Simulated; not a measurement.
## C on Ca(100): change of the work function

Aim: the work function of Ca(100) at several coverages of C (bridge site), and the dipole that each adsorbate carries.

Method: plane-wave DFT, PBE, built-in PAW.

### Step 1. The structure

The cell holds 4 atoms: 4 Ca. Its edges and angles: a = 3.946 Å, b = 3.946 Å, c = 26.370 Å, α = 90.0°, β = 90.0°, γ = 90.0°. Vacuum lies along c.

### Step 2. The clean slab

The bare slab comes first, as the zero from which every change is counted. The two lowest layers are held at bulk places and the upper ones relax. The dipole correction removes the false field that a one-sided slab makes across the periodic vacuum, so each face gets a flat vacuum level of its own.

Contents of input.yaml:

```yaml
crystal:
  lattice:
    - [3.945655839, 0.0, 0.0]
    - [0.0, 3.945655839, 0.0]
    - [0.0, 0.0, 26.37]
  atoms:
    - { symbol: Ca, position: [0.5, 0.5, 0.3412969283] }
    - { symbol: Ca, position: [0.0, 0.0, 0.4470989761] }
    - { symbol: Ca, position: [0.5, 0.5, 0.5529010239] }
    - { symbol: Ca, position: [0.0, 0.0, 0.6587030717] }
kpoints:
  mp_grid: { grid: [8, 8, 1] }
hamiltonian:
  xc: pbe
scf:
  occupations: { method: fermi_dirac, width: 0.1 }
  convergence: { dr2_threshold: 1.0e-08 }
efield:
  axis: 3
  dipole_correction: true
  ramp_position: 0.97
  ramp_width: 0.06
relax:
  f_tol: 0.02
  max_steps: 60
  constraints: [{ sites: [0, 1] }]
output:
  write_potential: true
  write_density: true
  volumetric_format: npy
```

Command:

```sh
$ dft run input.yaml --threads 8 --pin off --max-ram 12288MiB --backend cpu --events-out ev --progress --plain --runs-dir out
```

Numbers of over 12 decimals in the logs are rounded to 6 here.

The program printed:

```text
Engine: dft, x86_64-unknown-linux-gnu
Pseudopotentials: kind: paw
Pseudopotential: Ca, paw, valence charge 10, recommended cutoff 420 eV (normal), Ca.paw
Functional definition: PBE
  parameter kappa = 0.804
  parameter beta = 0.066725
  exchange = pbe_x(kappa = kappa, mu = beta*pi^2/3)
  correlation = pbe_c(beta = beta)
Crystal: 4 atoms, lattice volume = 410.533 Å³
Basis set: ecut = 420 eV, 8073 PW (Γ), exchange–correlation on 54×54×360 points (8 copies of the dense FFT grid, shifted against one another)
Bands: 24, of which v1, the nominal top of the filled ones, is band 20 counted from 1 (19 counted from 0)
Symmetry: 8 space group operations
k-points: 15 of 64
Non-local potential: Ca, projectors of the file, l = 0: 3, l = 1: 2, l = 2: 2
PAW form: soft (Blöchl's): semilocal exchange-correlation on the pseudo side does not see the compensation charge
PAW one-centre angular grid: Ca, 110 points (default); XC on 64 Gauss nodes
Initial density: superposition of atomic densities (neutral atoms: chi_scale 0, normalization atom), corrected by the library's trained network
Initial wavefunctions: pseudopotential atomic-orbital guess
Functional: x = pbe(κ = 0.804, μ = 0.219515), c = pbe(β = 0.066725)
SCF iter   1: F=—  HF=-7266.633510 eV  |F-HF|=—  |Δ(HF+E_count)|=         —  Δρ=1.82e-3  dr2=3.38e-1  ethr=1.77e-3  p=0.000 e·Å  D=3.78e-14 V/Å  ΔV_dip=-0.00 eV  dr2_dipole=2.91e-9  V_vac-E_F(+/−)=2.63/2.63 eV  ⟨swp⟩=11.8  Hψ=4765  notcnv=0
efield: sawtooth ramp at fractional position 0.9700 (set: `efield.ramp_position`, or a place that a band, a saddle search or an elastic batch's reference lends), width 0.0600; the density the first Hamiltonian is built on has a dipole p = 0.000 e·Å; the dipole correction subtracts the counter field D = 3.78e-14 V/Å, which shifts the + side's vacuum level by -0.00 eV against the − side's; the planar-averaged density in the ramp window peaks in size at 1.9e-5 e/Å³
automatic band count: the SCF goes on with 28 bands, as 24 were too few: the levels above may hold too much charge
preconditioner: auto → LDOS  [metal: Δε(μ)=0.012 eV  Ē_g=2.282 eV  σ=0.100 eV  W_gap=0.03  n_scr=42 (ndim 8)  ℏωp=5.2 eV  f_vac=0.496  D(μ)=5.60/eV (n_scr^D=12)  β→1.0]
SCF iter   2: F=—  HF=-7266.615104 eV  |F-HF|=—  |Δ(HF+E_count)|=   1.84e-2  Δρ=7.87e-4  dr2=5.32e-3  ethr=8.46e-4  p=-0.000 e·Å  D=-8.34e-5 V/Å  ΔV_dip=0.00 eV  dr2_dipole=2.24e-6  V_vac-E_F(+/−)=2.79/2.79 eV  ⟨swp⟩=2.2  Hψ=575  notcnv=0
SCF iter   3: F=—  HF=-7266.615676 eV  |F-HF|=—  |Δ(HF+E_count)|=   5.72e-4  Δρ=5.50e-4  dr2=3.99e-3  ethr=1.33e-5  p=0.000 e·Å  D=1.54e-5 V/Å  ΔV_dip=-0.00 eV  dr2_dipole=3.10e-6  V_vac-E_F(+/−)=2.76/2.76 eV  ⟨swp⟩=2.0  Hψ=702  notcnv=0
SCF iter   4: F=—  HF=-7266.615206 eV  |F-HF|=—  |Δ(HF+E_count)|=   4.70e-4  Δρ=1.41e-4  dr2=8.86e-4  ethr=9.97e-6  p=0.000 e·Å  D=2.60e-5 V/Å  ΔV_dip=-0.00 eV  dr2_dipole=1.46e-6  V_vac-E_F(+/−)=2.76/2.76 eV  ⟨swp⟩=1.9  Hψ=507  notcnv=0
SCF iter   5: F=—  HF=-7266.615170 eV  |F-HF|=—  |Δ(HF+E_count)|=   3.55e-5  Δρ=3.75e-5  dr2=4.04e-5  ethr=2.22e-6  p=0.000 e·Å  D=1.74e-5 V/Å  ΔV_dip=-0.00 eV  dr2_dipole=3.10e-8  V_vac-E_F(+/−)=2.76/2.77 eV  ⟨swp⟩=1.0  Hψ=420  notcnv=0
SCF iter   6: F=—  HF=-7266.615208 eV  |F-HF|=—  |Δ(HF+E_count)|=   3.77e-5  Δρ=8.74e-6  dr2=3.87e-7  ethr=1.01e-7  p=0.000 e·Å  D=7.57e-6 V/Å  ΔV_dip=-0.00 eV  dr2_dipole=9.49e-9  V_vac-E_F(+/−)=2.77/2.77 eV  ⟨swp⟩=2.1  Hψ=498  notcnv=0
SCF iter   7: F=—  HF=-7266.615368 eV  |F-HF|=—  |Δ(HF+E_count)|=   1.60e-4  Δρ=2.59e-6  dr2=1.06e-7  ethr=9.67e-10  p=0.000 e·Å  D=3.53e-6 V/Å  ΔV_dip=-0.00 eV  dr2_dipole=6.37e-10  V_vac-E_F(+/−)=2.77/2.77 eV  ⟨swp⟩=2.4  Hψ=795  notcnv=0
SCF iter   8: F=-7266.615368 eV  HF=-7266.615368 eV  |F-HF|=5.28e-9  |Δ(HF+E_count)|=   8.79e-9  Δρ=8.32e-7  dr2=8.33e-9  ethr=2.50e-11  p=0.000 e·Å  D=1.08e-6 V/Å  ΔV_dip=-0.00 eV  dr2_dipole=1.03e-10  V_vac-E_F(+/−)=2.77/2.77 eV  ⟨swp⟩=7.5  Hψ=2609  notcnv=0
SCF 1 converged in 8 iterations: F = -7266.615368 eV  dr2 = 8.33e-9
  greatest PAW one-centre occupation: 0.996 electrons in one spin orbital (limit 2), on the Ca atom at site 3 (counted from 0), in its partial waves of l = 0
relax step   1: F+E_penalty+E_count = -7266.61536813 eV  Δ(F+E_penalty+E_count) = +0.000e0 eV  max|allowed force component| = 1.343e-1 eV/Å  Δτ_max = 0.0000 Å  (8 SCF iters, accepted)
Bands: 28, of which v1, the nominal top of the filled ones, is band 20 counted from 1 (19 counted from 0)
Initial density: handed on by an earlier stage of this run
Initial wavefunctions: those handed on with the density
iter 1 solved again at ethr=3.34e-4 eV; its pass at ethr=3.10e-3 eV (dr2=1.34e-1 eV) is discarded
SCF iter   1: F=—  HF=-7266.626310 eV  |F-HF|=—  |Δ(HF+E_count)|=         —  Δρ=9.84e-4  dr2=4.63e-2  ethr=3.34e-4  p=0.000 e·Å  D=1.08e-6 V/Å  ΔV_dip=-0.00 eV  dr2_dipole=1.51e-3  V_vac-E_F(+/−)=2.78/2.78 eV  ⟨swp⟩=1.0  Hψ=1753  notcnv=0
efield: sawtooth ramp at fractional position 0.9700 (set: `efield.ramp_position`, or a place that a band, a saddle search or an elastic batch's reference lends), width 0.0600; the density the first Hamiltonian is built on has a dipole p = 0.000 e·Å; the dipole correction subtracts the counter field D = 1.08e-6 V/Å, which shifts the + side's vacuum level by -0.00 eV against the − side's; the planar-averaged density in the ramp window peaks in size at 4.9e-7 e/Å³
eigensolver tolerance schedule: the retry pair's looser diagonalisation over-reported the residual by 1.89 of it (diagonalisation noise at 0.30 of the residual, at the tolerance the schedule requests for it); recorded, not acted on — ethr = c·dr2/N_el stays at c = 1.0e-1
preconditioner: auto → LDOS  [metal: Δε(μ)=0.039 eV  Ē_g=2.312 eV  σ=0.100 eV  W_gap=0.10  n_scr=42 (ndim 8)  ℏωp=5.2 eV  f_vac=0.501  D(μ)=5.21/eV (n_scr^D=12)  β→1.0]
SCF iter   2: F=—  HF=-7266.623975 eV  |F-HF|=—  |Δ(HF+E_count)|=   2.34e-3  Δρ=4.89e-4  dr2=4.78e-3  ethr=1.16e-4  p=0.007 e·Å  D=3.08e-3 V/Å  ΔV_dip=-0.08 eV  dr2_dipole=5.29e-4  V_vac-E_F(+/−)=2.68/2.77 eV  ⟨swp⟩=1.7  Hψ=516  notcnv=0
SCF iter   3: F=—  HF=-7266.623410 eV  |F-HF|=—  |Δ(HF+E_count)|=   5.65e-4  Δρ=1.98e-4  dr2=5.24e-4  ethr=1.20e-5  p=0.003 e·Å  D=1.16e-3 V/Å  ΔV_dip=-0.03 eV  dr2_dipole=9.32e-6  V_vac-E_F(+/−)=2.74/2.77 eV  ⟨swp⟩=2.0  Hψ=618  notcnv=0
SCF iter   4: F=—  HF=-7266.623376 eV  |F-HF|=—  |Δ(HF+E_count)|=   3.39e-5  Δρ=6.86e-5  dr2=5.41e-5  ethr=1.31e-6  p=0.002 e·Å  D=8.48e-4 V/Å  ΔV_dip=-0.02 eV  dr2_dipole=4.47e-7  V_vac-E_F(+/−)=2.75/2.77 eV  ⟨swp⟩=2.0  Hψ=612  notcnv=0
SCF iter   5: F=—  HF=-7266.623389 eV  |F-HF|=—  |Δ(HF+E_count)|=   1.24e-5  Δρ=1.53e-5  dr2=4.10e-6  ethr=1.35e-7  p=0.001 e·Å  D=5.27e-4 V/Å  ΔV_dip=-0.01 eV  dr2_dipole=8.63e-7  V_vac-E_F(+/−)=2.76/2.77 eV  ⟨swp⟩=2.0  Hψ=692  notcnv=0
SCF iter   6: F=—  HF=-7266.623545 eV  |F-HF|=—  |Δ(HF+E_count)|=   1.56e-4  Δρ=5.02e-6  dr2=1.70e-7  ethr=1.02e-8  p=0.001 e·Å  D=4.51e-4 V/Å  ΔV_dip=-0.01 eV  dr2_dipole=1.91e-8  V_vac-E_F(+/−)=2.76/2.77 eV  ⟨swp⟩=2.1  Hψ=576  notcnv=0
SCF iter   7: F=—  HF=-7266.623545 eV  |F-HF|=—  |Δ(HF+E_count)|=   5.19e-8  Δρ=1.59e-6  dr2=2.03e-8  ethr=4.24e-10  p=0.001 e·Å  D=4.41e-4 V/Å  ΔV_dip=-0.01 eV  dr2_dipole=2.49e-9  V_vac-E_F(+/−)=2.76/2.77 eV  ⟨swp⟩=2.0  Hψ=762  notcnv=0
SCF iter   8: F=-7266.623545 eV  HF=-7266.623545 eV  |F-HF|=1.99e-9  |Δ(HF+E_count)|=   1.32e-8  Δρ=5.41e-7  dr2=2.23e-9  ethr=2.50e-11  p=0.001 e·Å  D=4.39e-4 V/Å  ΔV_dip=-0.01 eV  dr2_dipole=1.06e-10  V_vac-E_F(+/−)=2.76/2.77 eV  ⟨swp⟩=8.5  Hψ=2404  notcnv=0
SCF 2 converged in 8 iterations: F = -7266.623545 eV  dr2 = 2.23e-9
relax step   2: F+E_penalty+E_count = -7266.62354474 eV  Δ(F+E_penalty+E_count) = -8.177e-3 eV  max|allowed force component| = 7.941e-2 eV/Å  Δτ_max = 0.0957 Å  (8 SCF iters, accepted)
SCF iter   1: F=—  HF=-7266.629751 eV  |F-HF|=—  |Δ(HF+E_count)|=         —  Δρ=1.26e-3  dr2=7.83e-2  ethr=2.12e-3  p=0.001 e·Å  D=4.39e-4 V/Å  ΔV_dip=-0.01 eV  dr2_dipole=6.31e-3  V_vac-E_F(+/−)=2.78/2.79 eV  ⟨swp⟩=5.9  Hψ=1442  notcnv=0
efield: sawtooth ramp at fractional position 0.9700 (set: `efield.ramp_position`, or a place that a band, a saddle search or an elastic batch's reference lends), width 0.0600; the density the first Hamiltonian is built on has a dipole p = 0.001 e·Å; the dipole correction subtracts the counter field D = 4.39e-4 V/Å, which shifts the + side's vacuum level by -0.01 eV against the − side's; the planar-averaged density in the ramp window peaks in size at 4.8e-7 e/Å³
preconditioner: auto → LDOS  [metal: Δε(μ)=0.056 eV  Ē_g=2.339 eV  σ=0.100 eV  W_gap=0.14  n_scr=42 (ndim 8)  ℏωp=5.2 eV  f_vac=0.507  D(μ)=5.06/eV (n_scr^D=12)  β→1.0]
SCF iter   2: F=—  HF=-7266.628174 eV  |F-HF|=—  |Δ(HF+E_count)|=   1.58e-3  Δρ=6.81e-4  dr2=1.68e-2  ethr=1.96e-4  p=0.007 e·Å  D=3.01e-3 V/Å  ΔV_dip=-0.08 eV  dr2_dipole=5.49e-3  V_vac-E_F(+/−)=2.70/2.78 eV  ⟨swp⟩=1.5  Hψ=558  notcnv=0
SCF iter   3: F=—  HF=-7266.627355 eV  |F-HF|=—  |Δ(HF+E_count)|=   8.20e-4  Δρ=2.73e-4  dr2=1.48e-3  ethr=4.19e-5  p=0.004 e·Å  D=1.60e-3 V/Å  ΔV_dip=-0.04 eV  dr2_dipole=7.13e-5  V_vac-E_F(+/−)=2.73/2.78 eV  ⟨swp⟩=2.0  Hψ=473  notcnv=0
SCF iter   4: F=—  HF=-7266.627391 eV  |F-HF|=—  |Δ(HF+E_count)|=   3.63e-5  Δρ=2.13e-4  dr2=3.84e-4  ethr=3.70e-6  p=0.004 e·Å  D=1.55e-3 V/Å  ΔV_dip=-0.04 eV  dr2_dipole=6.46e-6  V_vac-E_F(+/−)=2.73/2.77 eV  ⟨swp⟩=2.0  Hψ=629  notcnv=0
SCF iter   5: F=—  HF=-7266.627317 eV  |F-HF|=—  |Δ(HF+E_count)|=   7.37e-5  Δρ=3.89e-5  dr2=5.78e-5  ethr=9.61e-7  p=0.003 e·Å  D=1.29e-3 V/Å  ΔV_dip=-0.03 eV  dr2_dipole=1.12e-5  V_vac-E_F(+/−)=2.74/2.78 eV  ⟨swp⟩=2.2  Hψ=525  notcnv=0
SCF iter   6: F=—  HF=-7266.627308 eV  |F-HF|=—  |Δ(HF+E_count)|=   8.67e-6  Δρ=1.50e-5  dr2=2.10e-6  ethr=1.45e-7  p=0.002 e·Å  D=1.09e-3 V/Å  ΔV_dip=-0.03 eV  dr2_dipole=1.60e-7  V_vac-E_F(+/−)=2.75/2.78 eV  ⟨swp⟩=1.9  Hψ=459  notcnv=0
SCF iter   7: F=—  HF=-7266.627468 eV  |F-HF|=—  |Δ(HF+E_count)|=   1.59e-4  Δρ=2.87e-6  dr2=6.90e-8  ethr=5.24e-9  p=0.002 e·Å  D=1.06e-3 V/Å  ΔV_dip=-0.03 eV  dr2_dipole=2.31e-9  V_vac-E_F(+/−)=2.75/2.78 eV  ⟨swp⟩=2.0  Hψ=687  notcnv=0
SCF iter   8: F=—  HF=-7266.627468 eV  |F-HF|=—  |Δ(HF+E_count)|=   1.99e-8  Δρ=1.25e-6  dr2=3.49e-8  ethr=2.50e-11  p=0.002 e·Å  D=1.06e-3 V/Å  ΔV_dip=-0.03 eV  dr2_dipole=4.93e-9  V_vac-E_F(+/−)=2.75/2.78 eV  ⟨swp⟩=9.3  Hψ=2629  notcnv=0
SCF iter   9: F=-7266.627468 eV  HF=-7266.627468 eV  |F-HF|=3.90e-10  |Δ(HF+E_count)|=   5.33e-9  Δρ=4.33e-7  dr2=2.99e-9  ethr=2.50e-11  p=0.002 e·Å  D=1.05e-3 V/Å  ΔV_dip=-0.03 eV  dr2_dipole=1.68e-10  V_vac-E_F(+/−)=2.75/2.78 eV  ⟨swp⟩=6.8  Hψ=2316  notcnv=0
SCF 3 converged in 9 iterations: F = -7266.627468 eV  dr2 = 2.99e-9
relax step   3: F+E_penalty+E_count = -7266.62746792 eV  Δ(F+E_penalty+E_count) = -3.923e-3 eV  max|allowed force component| = 1.149e-2 eV/Å  Δτ_max = 0.1311 Å  (9 SCF iters, accepted)
NSCF: frozen V_eff on 15 k-points
the band table was solved once a step of the walk had ended and its energy, with any forces and stress, was formed, with the checks that follow a solve (2325 applications of the Hamiltonian). They found nothing against the state; the energy, forces and stress were not computed again (output.eigenvalues in the input reference)
WARN: The input density's exchange-correlation potential varies sharply where the density is thin. Do not read a vacuum level from v_tot or v_xc, or from such a field of the output density. On a cell that repeats whose density bears no net charge and no dipole along the vacuum's axis use v_es (v_loc + v_h of the components); under efield.dipole_correction with no amplitude use v_es + v_field, which holds any external [...]
SCF converged after 9 iterations
Free energy (F): -7266.627468 eV
Harris-Foulkes:  -7266.627468 eV  (|F-HF|=3.90e-10)
Internal energy: -7266.459936 eV  (E = F + TS)
E sigma→0 (E₀):  -7266.543702 eV
Entropy (-TS):   -0.167532 eV (-41.883 meV/atom)
Fermi energy:    0.519595 eV
Dipole field:    D = 0.001065 V/Å  (p = 0.002415 e·Å, saw-weighted, corrected)
Work function:   Φ+ = 2.7479 eV   Φ− = 2.7760 eV
Levels:          The Fermi level and band energies are counted from a zero that moves with the ramp; work functions are not
--- Per-component energies (eV) ---
  E_band       = -886.541752
  E_kinetic    = 1099.762001
  E_local      = -18002.783182  (includes V_loc(G=0)·N_el)
  E_nonlocal   = 254.592520
  E_hartree    = 8347.567565
  E_xc         = -542.031842
  E_vxc        = -675.465543  (∫ρ·V_xc dr)
  E_paw        = -3432.867266  (= ΣΔE_a)
  E_vpaw       = -257.789225  (= ΣTr[D̂ρ^β])
  E_aug_tail   = -0.000024  (compensation charges beyond the density's cutoff)
  E_efield     = 0.000001  (sawtooth field / dipole correction)
  E_vefield    = 0.003231  (∫n·V_field dr)
  E_ewald      = 5009.300292
  E_smearing   = -0.167532  (= −TS)
  E_closure    = -0.000000  (closes the sum)
  Σ components = -7266.627468   (vs F -7266.627468, Δ=0.00e0)
--- Forces (eV/Å), atoms counted from 1 ---
  atom   1  Ca    -0.00000000     0.00000000     0.13517461
  atom   2  Ca    -0.00000000     0.00000000    -0.13335947
  atom   3  Ca    -0.00000000     0.00000000    -0.01148540
  atom   4  Ca     0.00000000     0.00000000     0.00965267
  max |Σ_I F_I| component: 1.76e-5 eV/Å
--- Band table (eV; the first three rows and the last of 15) ---
  k-point 0: bands = [... 16 lower, -3.2747, -2.6241, -1.5928, -0.4931, 0.9537, 1.0808, 1.0997, 1.3382, ... 4 higher]
  k-point 1: bands = [... 16 lower, -3.1036, -2.4601, -1.4379, -0.3505, 1.0160, 1.0676, 1.1762, 1.3212, ... 4 higher]
  k-point 2: bands = [... 16 lower, -2.6074, -1.9896, -1.0030, 0.0429, 0.8016, 1.1040, 1.1579, 1.4053, ... 4 higher]
  k-point 14: bands = [... 16 lower, 0.2118, 0.2135, 0.5899, 0.5976, 1.0419, 1.0419, 1.0797, 1.0797, ... 4 higher]
--- Relaxed structure (3 steps of the walk, 3 accepted, 0 SCFs on fresh bases) ---
  F+E_penalty+E_count = -7266.62746792 eV   max|allowed force component| = 1.149e-2 eV/Å
  atoms:
    - { symbol: Ca, position: [0.5, 0.5, 0.3412969283] }
    - { symbol: Ca, position: [0.0, 0.0, 0.447099] }
    - { symbol: Ca, position: [0.5, 0.5, 0.550001] }
    - { symbol: Ca, position: [0, 0.0, 0.650104] }
```

Wall time 12 s (8 threads of Intel Xeon Platinum 8259CL at 2.50GHz (Skylake/Cascade Lake), shared host); peak memory 0.92 GiB.

Step by step:

```
step  energy less that of the first step (eV)  largest force component (eV/Å)
   1                                   0.0000                          0.1343
   2                                  -0.0082                          0.0794
   3                                  -0.0121                          0.0115
```

Forces are held to the 8 operations that the run works with; a distortion that breaks them can't arise in this run.

The atoms that moved most (Å):

```csv
atom,dx,dy,dz,length
Ca4,0.000,0.000,-0.227,0.227
Ca3,0.000,0.000,-0.076,0.076
```

Final coordinates:

```cif
data_structure
_symmetry_space_group_name_H-M 'P 1'
_symmetry_Int_Tables_number 1
_cell_length_a 3.9457
_cell_length_b 3.9457
_cell_length_c 26.3700
_cell_angle_alpha 90.000
_cell_angle_beta 90.000
_cell_angle_gamma 90.000
_cell_volume 410.53
loop_
_atom_site_label
_atom_site_type_symbol
_atom_site_fract_x
_atom_site_fract_y
_atom_site_fract_z
_atom_site_occupancy
Ca1 Ca 0.50000 0.50000 0.34130 1
Ca2 Ca 0.00000 0.00000 0.44710 1
Ca3 Ca 0.50000 0.50000 0.55000 1
Ca4 Ca 0.00000 0.00000 0.65010 1
```

This step gave:

```
energy at zero smearing        : -7266.5437 eV
work function, upper face      : 2.748 eV
work function, lower face      : 2.776 eV
dipole along the normal        : 0.002415 e·Å
step between the vacuum levels : -0.02808 eV
```

Running mean over 2.79 Å of the planar mean; the ramp of the sawtooth is left out. Electron's electrostatic potential energy less the Fermi level against z:

```csv
z (Å),electron's electrostatic potential energy less the Fermi level (eV)
3.5,2.77
4.0,2.77
4.5,2.76
5.0,2.74
5.5,2.68
6.0,2.54
6.5,2.21
7.0,1.45
7.5,-0.0980
8.0,-1.84
8.5,-2.78
9.0,-3.02
9.5,-2.98
10.0,-2.89
10.5,-2.81
11.0,-2.77
11.5,-2.77
12.0,-2.82
12.5,-2.93
13.0,-3.05
13.5,-3.00
14.0,-2.86
14.5,-2.82
15.0,-2.94
15.5,-3.23
16.0,-3.36
16.5,-3.20
17.0,-3.08
17.5,-2.89
18.0,-2.20
18.5,-0.626
19.0,1.08
19.5,2.04
20.0,2.44
20.5,2.62
21.0,2.70
21.5,2.73
22.0,2.74
22.5,2.75
23.0,2.75
```

The relaxation took 3 steps and lowered the energy by 0.012 eV; the largest force on the free atoms ends at 0.011 eV/Å.

The work function of the upper face is 2.75 eV.

[end of part 1 of 6]

[Logs are printed without paths, hosts, clocks, repeated set-up lines and the standing remarks that a program may print on its own settings, such as how far it seeks lower states.]

[Hosts, paths, dates, database ids (printed as entryN), source tags and the programs' standing remarks are cut or masked in the printed files.]

[Maps of the electrostatic potential energy from the program leave out the sawtooth potential of an applied field or a dipole correction, so their vacuum need not be flat; planar profiles and work functions include it.]
